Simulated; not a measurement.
Records of electronic-structure calculations.

**I(V) of Pb(100) / 6.0 Å vacuum / Pb(100)**

The cell holds 20 atoms: 20 Pb. Its edges and angles: a = 3.501 Å, b = 3.501 Å, c = 64.557 Å, α = 90.0°, β = 90.0°, γ = 90.0°. It derives from Pb. Regions: left lead, 10 atoms (10 Pb); right lead, 10 atoms (10 Pb). Vacuum lies along c.

```yaml
method: plane-wave DFT, PBE, PAW files; density and current solved under bias between two reservoirs (Landauer), atoms on ideal sites; PAW set soft_1 (and 2 further levels or steps)
program: unnamed code
settings_of_one_run: cutoff 420 eV, 6×6×1 k-mesh, Fermi-Dirac occupations, smearing width 0.1 eV, left face Pb(100), right face Pb(100), gap 6 A, plane to plane, PAW set soft 1
cost: 2 runs, 47 min in all on 4 threads of Arm Neoverse V1, shared host (the runs of this entry)
notes: The program’s warnings: xc potential rough in thin density. Spin-orbit coupling is left out, which matters for Pb.
conductance_at_0_v: 2.1e13 S/m²
current_density_at_0p3_v: 6.14e12 A/m²
current_density_at_0p6_v: 1.20e13 A/m²
current_density_at_1_v: 1.93e13 A/m²
current_density_at_1p5_v: 2.93e13 A/m²
current_density_at_2_v: 4.06e13 A/m²
voltage_drop_at_2_v: 1.97 V
```

The junction passes 4.1e13 A/m² at 2 V and has a conductance of 2.1e13 S/m² at 0 V. With 0.033 G0 per surface cell the junction is in the tunnelling regime.

[Logs are printed without paths, hosts, clocks, repeated set-up lines and the standing remarks that a program may print on its own settings, such as how far it seeks lower states.]

[Hosts, paths, dates, database ids (printed as entryN), source tags and the programs' standing remarks are cut or masked in the printed files.]
